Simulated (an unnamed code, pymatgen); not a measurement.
**What cell gives these lines?**

A single-phase powder gives the lines below with Cu Kα1 X-rays, λ = 1.54056 Å. It contains Zn, Ti and Ca.

Calculated pattern (pymatgen): kinematic powder X-ray diffraction, neutral independent atoms without anomalous dispersion, Lorentz-polarisation factor of an unpolarised beam without monochromator, isotropic B of 0.6 Å² (Zn), 0.49 Å² (Ti) and 0.65 Å² (Ca). Listed are lines of intensity 0.1 or more between 10° and 95°.

| 2θ (°) | I |
| --- | --- |
| 18.087 | 63.0 |
| 21.290 | 3.5 |
| 32.986 | 100.0 |
| 33.599 | 58.7 |
| 36.645 | 7.0 |
| 39.065 | 89.5 |
| 43.363 | 25.5 |
| 44.912 | 0.8 |
| 46.325 | 46.8 |
| 50.559 | 3.6 |
| 52.456 | 27.8 |
| 54.635 | 8.1 |
| 56.270 | 0.3 |
| 56.436 | 26.8 |
| 59.771 | 8.9 |
| 61.012 | 0.1 |
| 63.672 | 27.1 |
| 65.687 | 2.9 |
| 66.941 | 20.5 |
| 67.306 | 5.8 |
| 69.193 | 3.6 |
| 70.196 | 0.9 |
| 70.627 | 0.7 |
| 74.867 | 0.2 |
| 75.910 | 17.5 |
| 77.913 | 3.3 |
| 79.155 | 0.8 |
| 80.663 | 6.3 |
| 83.383 | 1.0 |
| 83.791 | 0.4 |
| 83.930 | 7.0 |
| 84.398 | 0.4 |
| 86.771 | 2.6 |
| 90.208 | 17.9 |
| 90.812 | 8.6 |
| 92.029 | 1.0 |
| 93.178 | 3.7 |
| 93.239 | 0.6 |
| 93.516 | 4.2 |

Find the lattice, the cell and the symmetry.

The lines index on tetragonal axes, where 1/d² = (h² + k²)/a² + l²/c². Least squares over the listed lines gives 1/a² = 0.047099 and 1/c² = 0.010410 Å⁻².

| 2θ (°) | 1/d² obs | hkl | 1/d² calc |
| --- | --- | --- | --- |
| 18.087 | 0.04164 | 002 | 0.04164 |
| 21.290 | 0.05751 | 101 | 0.05751 |
| 32.986 | 0.13584 | 112 | 0.13584 |
| 33.599 | 0.14079 | 103 | 0.14079 |
| 36.645 | 0.16656 | 004 | 0.16656 |
| 39.065 | 0.18840 | 200 | 0.18840 |
| 43.363 | 0.23004 | 202 | 0.23004 |
| 44.912 | 0.24591 | 211 | 0.24591 |
| 46.325 | 0.26076 | 114 | 0.26076 |
| 50.559 | 0.30735 | 105 | 0.30735 |
| 52.456 | 0.32918 | 213 | 0.32919 |
| 54.635 | 0.35496 | 204 | 0.35496 |
| 56.270 | 0.37477 | 006 | 0.37476 |
| 56.436 | 0.37680 | 220 | 0.37679 |

(The table shows the first 14 lines; the rest index alike.) Cell: a = 4.6078 Å, c = 9.8011 Å; volume 208.1 Å³.

All indices obey h+k+l=2n, so the lattice is body-centred (I). The space group sets no further condition on zones or rows. Absences alone leave I4, I-4, I4/m, I422, I4mm, I-4m2, I-42m and I4/mmm; intensities must choose among them.

The lines alone don't give the cell's content. In the model, 2 formula units of CaTi2Zn2 fill the cell, 20.8 Å³ a site, density 4.26 g/cm³.

The pattern was computed from this structure, CaTi2Zn2, I4/mmm (no. 139):

```csv
site,atom,x,y,z
4d,Zn,1/2,0,1/4
4e,Ti,1/2,1/2,0.1434
2a,Ca,0,0,0
```

The structure is made up (other elements in a known structure type) and was relaxed with DFT (PBEsol) in that symmetry; it need not be stable.

What the underlying runs cost (CaTi2Zn2), all on 4 threads of AMD EPYC 9R14 (Zen 4), shared host:

| program | run | level | atoms | k-mesh | cutoff | wall time |
| --- | --- | --- | --- | --- | --- | --- |
| pymatgen | X-ray powder pattern | – | – | – | – | 1.1 s |
| unnamed code | cell relaxation | PBEsol | 5 | 9×9×9 | 420 eV | 25 s |

[Logs are printed without paths, hosts, clocks, repeated set-up lines and the standing remarks that a program may print on its own settings, such as how far it seeks lower states.]

[A formula made up here can match a known compound.]
